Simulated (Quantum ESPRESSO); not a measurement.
**ZrC (invented, zincblende type): deformation potentials from strained cells**

What does a small strain do to the gap and valleys of ZrC (invented, zincblende type)? The cell was relaxed beforehand at this level; its volume lies 28.0 % under that of the starting entry.

Program: Quantum ESPRESSO 7.5. Level of theory: DFT PBE, scalar-relativistic, plane waves, PseudoDojo stringent norm-conserving pseudopotentials. Results are calculated unless marked as measured.

## (1) The structure

It takes space group F-43m (No. 216, cubic). Conventional cell: a = 5.092 Å, b = 5.092 Å, c = 5.092 Å, α = 90.00°, β = 90.00°, γ = 90.00°. Nearest to Zr lie 4 C at 2.20 Å. C has 4 Zr at 2.20 Å nearest. Farther neighbours are not listed.

## (2) Ground state

The self-consistent density of the unstrained cell, on which its band runs build.

File scf.in:

```
&control
   calculation = 'scf'
   prefix = 'x'
   outdir = './tmp'
   pseudo_dir = './pseudo'
   tprnfor = .true.
   tstress = .true.
/
&system
   ibrav = 0
   nat = 2
   ntyp = 2
   ecutwfc = 82.0
   occupations = 'fixed'
   nbnd = 10
/
&electrons
   conv_thr = 1.0d-12
   mixing_beta = 0.7
   electron_maxstep = 100
/
ATOMIC_SPECIES
 Zr     91.2240  Zr.upf
 C      12.0110  C.upf
CELL_PARAMETERS angstrom
     0.000000000    2.545836114    2.545836114
     2.545836114    0.000000000    2.545836114
     2.545836114    2.545836114    0.000000000
ATOMIC_POSITIONS crystal
 Zr     0.000000000   0.000000000   0.000000000
 C      0.250000000   0.250000000   0.250000000
K_POINTS automatic
 10 10 10 0 0 0
```

The run is started by

```sh
OMP_NUM_THREADS=1 mpirun -n 4 pw.x -nk 4 -in scf.in > scf.out
```

What it wrote:

```text
Program PWSCF v.7.5

     This program is part of the open-source Quantum ESPRESSO suite
     for quantum simulation of materials; please cite
         "P. Giannozzi et al., J. Phys.:Condens. Matter 21 395502 (2009);
         "P. Giannozzi et al., J. Phys.:Condens. Matter 29 465901 (2017);
         "P. Giannozzi et al., J. Chem. Phys. 152 154105 (2020);
     in publications or presentations arising from this work. More details at

     Message from routine setup:
[...]
Total force =     0.000000     Total SCF correction =     0.000000

     Computing stress (Cartesian axis) and pressure

          total   stress  (Ry/bohr**3)                   (kbar)     P=       -0.46
  -0.00000312  -0.00000000   0.00000000           -0.46       -0.00        0.00
  -0.00000000  -0.00000312   0.00000000           -0.00       -0.46        0.00
   0.00000000   0.00000000  -0.00000312            0.00        0.00       -0.46

     Writing all to output data dir ./tmp/x.save/ :
     XML data file, charge density, pseudopotentials, collected wavefunctions

   JOB DONE.
[key lines of the parts left out:]
!    total energy              =    -113.32530017 Ry
convergence has been achieved in  15 iterations
```

Wall time 7.6 s (4 MPI ranks of Arm Neoverse V2, shared host); peak memory 0.08 GiB.

Numbers from this step:

```yaml
free_energy: -1541.8693 eV
energy_per_atom: -770.9346 eV
volume_per_atom: 16.50 Å³
pressure: -0.04600 GPa
gap_on_the_ground_state_mesh: 0.4901 eV
```

At this level the gap is 0.49 eV on the k-mesh of the self-consistent run, which can miss the band edges.

## (3) Curvature at the band edges

Central differences along 13 directions give the curvature at each extremum. Two step lengths are used, which the caption names.

File bands.in:

```
&control
  verbosity = 'high'
   calculation = 'bands'
   prefix = 'x'
   outdir = './tmp'
   pseudo_dir = './pseudo'
/
&system
  nbnd = 16
   ibrav = 0
   nat = 2
   ntyp = 2
   ecutwfc = 82.0
   occupations = 'fixed'
/
&electrons
  diago_full_acc = .true.
  diago_thr_init = 1.0d-9
   conv_thr = 1.0d-12
   mixing_beta = 0.7
   electron_maxstep = 100
/
ATOMIC_SPECIES
 Zr     91.2240  Zr.upf
 C      12.0110  C.upf
CELL_PARAMETERS angstrom
     0.000000000    2.545836114    2.545836114
     2.545836114    0.000000000    2.545836114
     2.545836114    2.545836114    0.000000000
ATOMIC_POSITIONS crystal
 Zr     0.000000000   0.000000000   0.000000000
 C      0.250000000   0.250000000   0.250000000
K_POINTS crystal
 212
   0.000000000  0.407232543 -0.407232543 1
   0.000000000  0.423439839 -0.391025247 1
   0.016207296  0.407232543 -0.391025247 1
   0.016207296  0.423439839 -0.407232543 1
   0.011460289  0.418692832 -0.384311965 1
  -0.011460289  0.418692832 -0.407232543 1
   0.011460289  0.430153121 -0.395772254 1
  -0.011460289  0.407232543 -0.395772254 1
      [... 204 more points cut here ...]
```

The run is started by

```sh
OMP_NUM_THREADS=1 mpirun -n 4 pw.x -nk 4 -in bands.in > bands.out
```

What it wrote:

```text
[banner, memory and clock lines left out]
Program PWSCF v.7.5

     Atomic positions and unit cell read from directory:
     ./tmp/x.save/

     Message from routine setup:
     using ibrav=0 with symmetry is DISCOURAGED, use correct ibrav instead

     G-vector sticks info

     bravais-lattice index     =            0
     lattice parameter (alat)  =       6.8037  a.u.
     unit-cell volume          =     222.6988 (a.u.)^3
     number of atoms/cell      =            2
     number of atomic types    =            2
     number of electrons       =        16.00
[...]
k = 0.0229-0.5759 0.5759 (  2811 PWs)   bands (ev):

   -37.1621 -15.5009 -15.3289 -15.2596   2.5901   7.5437  10.4406  10.4986
[...]
k =-0.0000-0.5530 0.5759 (  2814 PWs)   bands (ev):

[...]
k =-0.0000-0.5759 0.5988 (  2814 PWs)   bands (ev):

[...]
[... levels at further points cut ...]
          k =-0.6806-0.0265-0.0265 (  2785 PWs)   bands (ev):

   -37.1619 -15.5346 -15.2792 -15.2760   2.5873   7.1630  10.7518  10.7548
    11.4136  15.1730  15.2798  16.0219  16.1238  22.7107  23.5204  25.1495

     XML data file, pseudopotentials, collected wavefunctions
```

Wall time 16 s (4 MPI ranks); peak memory 0.09 GiB; 64 s of CPU time.

This step gave:

```
gap                             : 0.4836 eV
least direct gap at the extrema : 0.5569 eV
```

Principal masses from central differences at 0.008 and 0.03 1/Å; none where several bands meet, where no mass tensor could be fitted or where the gap at the point is too small for a parabola; 0.04 and 0.08 1/Å away from Γ, extrapolated to zero step, since the plane-wave count jumps with k; further search points (duplicates, points on the flank of a listed extremum, points without a mass tensor) are left out. Band extrema:

```
      band              point      k1      k2       k3  valleys in the zone  degeneracy  E - E_VBM (eV)  direct gap there (eV)  m1 (m_e)  m2 (m_e)  m3 (m_e)  DOS mass of one valley (m_e)  conductivity mass (m_e)  non-parabolicity (1/eV)
conduction  (0.1,-0.56,-0.35)  0.0953  0.4439  -0.3486                   24           1          0.4836                 0.5569     0.208     0.369      10.1                          0.92                    0.394                        -
conduction           Γ-X 0.84       0  0.4177   0.4177                    6           1          0.6101                 0.8593     0.479     0.479      1.75                         0.737                    0.632                        -
   valence                  X       0     0.5      0.5                    3           2               0                 0.6371         -         -         -                             -                        -                        -
```

The refined gap is 0.484 eV, 7 meV under the value on the ground-state mesh, which misses an extremum.

## (4) Ground state of the strained cell: uniform, +1 %

Uniform scaling of the cell gives the volume potentials and the stiffness against it.

The cell differs from the one that the last finished run ended in (a 3.600 → 3.636 Å, b 3.600 → 3.636 Å, c 3.600 → 3.636 Å).

Edit scf.in of step 2 so:

```diff
@@ -17,3 +17,3 @@
 &electrons
-   conv_thr = 1.0d-12
+   conv_thr = 1.0d-10
    mixing_beta = 0.7
@@ -25,5 +25,5 @@
 CELL_PARAMETERS angstrom
-     0.000000000    2.545836114    2.545836114
-     2.545836114    0.000000000    2.545836114
-     2.545836114    2.545836114    0.000000000
+     0.000000000    2.571294475    2.571294475
+     2.571294475    0.000000000    2.571294475
+     2.571294475    2.571294475    0.000000000
 ATOMIC_POSITIONS crystal
@@ -32,2 +32,2 @@
 K_POINTS automatic
- 10 10 10 0 0 0
+ 8 8 8 0 0 0
```

The run is started by

```sh
OMP_NUM_THREADS=1 mpirun -n 4 pw.x -nk 4 -in scf.in > scf.out
```

What it wrote:

```text
[banner, memory and clock lines left out]
Program PWSCF v.7.5

     Message from routine setup:
     using ibrav=0 with symmetry is DISCOURAGED, use correct ibrav instead

     G-vector sticks info

     bravais-lattice index     =            0
     lattice parameter (alat)  =       6.8717  a.u.
     unit-cell volume          =     229.4468 (a.u.)^3
     number of atoms/cell      =            2
     number of atomic types    =            2
     number of electrons       =        16.00
[...]
atom    2 type  2   force =     0.00000000    0.00000000    0.00000000

     Total force =     0.000000     Total SCF correction =     0.000000

     Computing stress (Cartesian axis) and pressure

          total   stress  (Ry/bohr**3)                   (kbar)     P=      -42.27
  -0.00028737   0.00000000   0.00000000          -42.27        0.00        0.00
   0.00000000  -0.00028737  -0.00000000            0.00      -42.27       -0.00
  -0.00000000   0.00000000  -0.00028737           -0.00        0.00      -42.27

     XML data file, charge density, pseudopotentials, collected wavefunctions
[key lines of the parts left out:]
!    total energy              =    -113.32443625 Ry
convergence has been achieved in  15 iterations
```

The job ended after 5.6 s (4 MPI ranks; peak memory 0.33 GiB).

The run ends at a pressure of -4.23 GPa.

## (5) Strained cell: uniform, +1 %

The levels at the band extrema in this cell.

File bands.in:

```
&control
  verbosity = 'high'
   calculation = 'bands'
   prefix = 'x'
   outdir = './tmp'
   pseudo_dir = './pseudo'
/
&system
  nbnd = 15
   ibrav = 0
   nat = 2
   ntyp = 2
   ecutwfc = 82.0
   occupations = 'fixed'
/
&electrons
  diago_full_acc = .true.
  diago_thr_init = 1.0d-9
   conv_thr = 1.0d-10
   mixing_beta = 0.7
   electron_maxstep = 100
/
ATOMIC_SPECIES
 Zr     91.2240  Zr.upf
 C      12.0110  C.upf
CELL_PARAMETERS angstrom
     0.000000000    2.571294475    2.571294475
     2.571294475    0.000000000    2.571294475
     2.571294475    2.571294475    0.000000000
ATOMIC_POSITIONS crystal
 Zr     0.000000000   0.000000000   0.000000000
 C      0.250000000   0.250000000   0.250000000
K_POINTS crystal
 18
   0.000000000 -0.407232543  0.407232543 1
  -0.407232543  0.000000000  0.407232543 1
  -0.407232543  0.407232543  0.000000000 1
  -0.407232543  0.185534914 -0.407232543 1
  -0.407232543 -0.407232543  0.185534914 1
   0.185534914 -0.407232543 -0.407232543 1
  -0.095348746 -0.443939917  0.348591172 1
  -0.443939917 -0.095348746  0.348591172 1
  -0.095348746  0.348591172 -0.443939917 1
  -0.443939917  0.348591172 -0.095348746 1
   0.348591172 -0.095348746 -0.443939917 1
   0.348591172 -0.443939917 -0.095348746 1
   0.000000000  0.417706082  0.417706082 1
   0.417706082  0.000000000  0.417706082 1
   0.417706082  0.417706082  0.000000000 1
   0.000000000  0.500000000  0.500000000 1
   0.500000000  0.000000000  0.500000000 1
   0.500000000  0.500000000  0.000000000 1
```

The run is started by

```sh
OMP_NUM_THREADS=1 mpirun -n 4 pw.x -nk 4 -in bands.in > bands.out
```

What it wrote:

```text
[banner, memory and clock lines left out]
Program PWSCF v.7.5

     Atomic positions and unit cell read from directory:
     ./tmp/x.save/

     Message from routine setup:
     using ibrav=0 with symmetry is DISCOURAGED, use correct ibrav instead

     G-vector sticks info

     bravais-lattice index     =            0
     lattice parameter (alat)  =       6.8717  a.u.
     unit-cell volume          =     229.4468 (a.u.)^3
     number of atoms/cell      =            2
     number of atomic types    =            2
     number of electrons       =        16.00
[...]
-37.6835 -15.9739 -15.8215 -15.7595   2.2048   7.2373  10.0403  10.1014
    10.8661  14.0420  14.2891  16.1896  16.4866  21.7974  22.7710

          k = 0.1312-0.7071 0.1312 (  2874 PWs)   bands (ev):

   -37.6835 -15.9739 -15.8215 -15.7595   2.2048   7.2373  10.0403  10.1014
    10.8661  14.0420  14.2891  16.1896  16.4866  21.7974  22.7710

     [... levels at further points cut ...]
          k = 0.0000 0.0000 0.7071 (  2874 PWs)   bands (ev):

   -37.6832 -16.0064 -15.7749 -15.7749   2.2055   6.8529  10.3540  10.3540
    11.0002  14.6740  14.8246  15.3802  15.3802  22.1308  22.6347

     XML data file, pseudopotentials, collected wavefunctions
```

The job ended after 2.2 s (4 MPI ranks; peak memory 0.33 GiB; 8.5 s of CPU time).

From the highest filled level of the list; bands 1 to 8 are filled. Levels at the listed points:

```
     k1       k2       k3  band 6 (eV)  band 7 (eV)  band 8 (eV)  band 9 (eV)  band 10 (eV)  band 11 (eV)
      0  -0.4072   0.4072       -3.117      -0.3136      -0.2526       0.5122         3.688         3.935
-0.4072        0   0.4072       -3.117      -0.3136      -0.2526       0.5122         3.688         3.935
-0.4072   0.4072        0       -3.117      -0.3136      -0.2526       0.5122         3.688         3.935
-0.4072   0.1855  -0.4072       -3.117      -0.3136      -0.2526       0.5122         3.688         3.935
-0.4072  -0.4072   0.1855       -3.117      -0.3136      -0.2526       0.5122         3.688         3.935
 0.1855  -0.4072  -0.4072       -3.117      -0.3136      -0.2526       0.5122         3.688         3.935
-0.0953  -0.4439   0.3486       -2.932        -0.75      -0.0694       0.5072         3.295         4.222
-0.4439  -0.0953   0.3486       -2.932        -0.75      -0.0694       0.5072         3.295         4.222
-0.0953   0.3486  -0.4439       -2.932        -0.75      -0.0694       0.5072         3.295         4.222
-0.4439   0.3486  -0.0953       -2.932        -0.75      -0.0694       0.5072         3.295         4.222
 0.3486  -0.0953  -0.4439       -2.932        -0.75      -0.0694       0.5072         3.295         4.222
 0.3486  -0.4439  -0.0953       -2.932        -0.75      -0.0694       0.5072         3.295         4.222
      0   0.4177   0.4177       -3.486      -0.2374      -0.2374       0.6286         4.215         4.897
 0.4177        0   0.4177       -3.486      -0.2374      -0.2374       0.6286         4.215         4.897
 0.4177   0.4177        0       -3.486      -0.2374      -0.2374       0.6286         4.215         4.897
      0      0.5      0.5       -3.501            0            0       0.6463          4.32         4.471
    0.5        0      0.5       -3.501            0            0       0.6463          4.32         4.471
    0.5      0.5        0       -3.501            0            0       0.6463          4.32         4.471
```

## (6) Ground state of the strained cell: uniform, -1 %

The opposite sign, so that central differences cancel the even orders.

The cell differs from the one that the last finished run ended in (a 3.636 → 3.564 Å, b 3.636 → 3.564 Å, c 3.636 → 3.564 Å).

Edit scf.in of step 4 so:

```diff
@@ -25,5 +25,5 @@
 CELL_PARAMETERS angstrom
-     0.000000000    2.571294475    2.571294475
-     2.571294475    0.000000000    2.571294475
-     2.571294475    2.571294475    0.000000000
+     0.000000000    2.520377753    2.520377753
+     2.520377753    0.000000000    2.520377753
+     2.520377753    2.520377753    0.000000000
 ATOMIC_POSITIONS crystal
```

The run is started by

```sh
OMP_NUM_THREADS=1 mpirun -n 4 pw.x -nk 4 -in scf.in > scf.out
```

What it wrote:

```text
[banner, memory and clock lines left out]
Program PWSCF v.7.5

     Message from routine setup:
     using ibrav=0 with symmetry is DISCOURAGED, use correct ibrav instead

     G-vector sticks info

     bravais-lattice index     =            0
     lattice parameter (alat)  =       6.7356  a.u.
     unit-cell volume          =     216.0844 (a.u.)^3
     number of atoms/cell      =            2
     number of atomic types    =            2
     number of electrons       =        16.00
[...]
atom    2 type  2   force =     0.00000000   -0.00000000   -0.00000000

     Total force =     0.000000     Total SCF correction =     0.000000

     Computing stress (Cartesian axis) and pressure

          total   stress  (Ry/bohr**3)                   (kbar)     P=       45.63
   0.00031022  -0.00000000  -0.00000000           45.63       -0.00       -0.00
  -0.00000000   0.00031022  -0.00000000           -0.00       45.63       -0.00
   0.00000000  -0.00000000   0.00031022            0.00       -0.00       45.63

     XML data file, charge density, pseudopotentials, collected wavefunctions
[key lines of the parts left out:]
!    total energy              =    -113.32443164 Ry
convergence has been achieved in  13 iterations
```

Elapsed: 4.9 s, on 4 MPI ranks; peak memory 0.33 GiB; 19 s of CPU time.

The run ends at a pressure of 4.56 GPa.

## (7) Strained cell: uniform, -1 %

Edit bands.in of step 5 so:

```diff
@@ -26,5 +26,5 @@
 CELL_PARAMETERS angstrom
-     0.000000000    2.571294475    2.571294475
-     2.571294475    0.000000000    2.571294475
-     2.571294475    2.571294475    0.000000000
+     0.000000000    2.520377753    2.520377753
+     2.520377753    0.000000000    2.520377753
+     2.520377753    2.520377753    0.000000000
 ATOMIC_POSITIONS crystal
```

The run is started by

```sh
OMP_NUM_THREADS=1 mpirun -n 4 pw.x -nk 4 -in bands.in > bands.out
```

What it wrote:

```text
[banner, memory and clock lines left out]
Program PWSCF v.7.5

     Atomic positions and unit cell read from directory:
     ./tmp/x.save/

     Message from routine setup:
     using ibrav=0 with symmetry is DISCOURAGED, use correct ibrav instead

     G-vector sticks info

     bravais-lattice index     =            0
     lattice parameter (alat)  =       6.7356  a.u.
     unit-cell volume          =     216.0844 (a.u.)^3
     number of atoms/cell      =            2
     number of atomic types    =            2
     number of electrons       =        16.00
[...]
-36.6232 -15.0165 -14.8235 -14.7449   2.9888   7.8548  10.8680  10.9749
    11.6803  15.0925  15.3785  17.4171  17.7714  23.2412  24.2473

          k = 0.1312-0.7071 0.1312 (  2716 PWs)   bands (ev):

   -36.6232 -15.0165 -14.8235 -14.7449   2.9888   7.8548  10.8680  10.9749
    11.6803  15.0925  15.3785  17.4171  17.7714  23.2412  24.2473

     [... levels at further points cut ...]
          k = 0.0000 0.0000 0.7071 (  2698 PWs)   bands (ev):

   -36.6228 -15.0570 -14.7644 -14.7644   2.9830   7.4418  11.2181  11.2181
    11.8549  15.7973  15.9657  16.5298  16.5298  23.8082  24.0037

     XML data file, pseudopotentials, collected wavefunctions
```

Wall time 2.3 s (4 MPI ranks); peak memory 0.33 GiB.

From the highest filled level of the list; bands 1 to 8 are filled. Levels at the listed points:

```csv
k1,k2,k3,band 6 (eV),band 7 (eV),band 8 (eV),band 9 (eV),band 10 (eV),band 11 (eV)
0,-0.4072,0.4072,-3.363,-0.3501,-0.2432,0.4622,3.874,4.16
-0.4072,0,0.4072,-3.363,-0.3501,-0.2432,0.4622,3.874,4.16
-0.4072,0.4072,0,-3.363,-0.3501,-0.2432,0.4622,3.874,4.16
-0.4072,0.1855,-0.4072,-3.363,-0.3501,-0.2432,0.4622,3.874,4.16
-0.4072,-0.4072,0.1855,-3.363,-0.3501,-0.2432,0.4622,3.874,4.16
0.1855,-0.4072,-0.4072,-3.363,-0.3501,-0.2432,0.4622,3.874,4.16
-0.0953,-0.4439,0.3486,-3.165,-0.8016,-0.0792,0.4679,3.455,4.471
-0.4439,-0.0953,0.3486,-3.165,-0.8016,-0.0792,0.4679,3.455,4.471
-0.0953,0.3486,-0.4439,-3.165,-0.8016,-0.0792,0.4679,3.455,4.471
-0.4439,0.3486,-0.0953,-3.165,-0.8016,-0.0792,0.4679,3.455,4.471
0.3486,-0.0953,-0.4439,-3.165,-0.8016,-0.0792,0.4679,3.455,4.471
0.3486,-0.4439,-0.0953,-3.165,-0.8016,-0.0792,0.4679,3.455,4.471
0,0.4177,0.4177,-3.756,-0.2613,-0.2613,0.599,4.462,5.19
0.4177,0,0.4177,-3.756,-0.2613,-0.2613,0.599,4.462,5.19
0.4177,0.4177,0,-3.756,-0.2613,-0.2613,0.599,4.462,5.19
0,0.5,0.5,-3.776,0,0,0.6368,4.579,4.748
0.5,0,0.5,-3.776,0,0,0.6368,4.579,4.748
0.5,0.5,0,-3.776,0,0,0.6368,4.579,4.748
```

[end of part 1 of 3]

[Launcher and loader lines and one remark on files are left out of these logs.]

[Logs are printed without paths, hosts, clocks, repeated set-up lines and the standing remarks that a program may print on its own settings, such as how far it seeks lower states.]

[Hosts, paths, dates, database ids (printed as entryN), source tags and the programs' standing remarks are cut or masked in the printed files.]
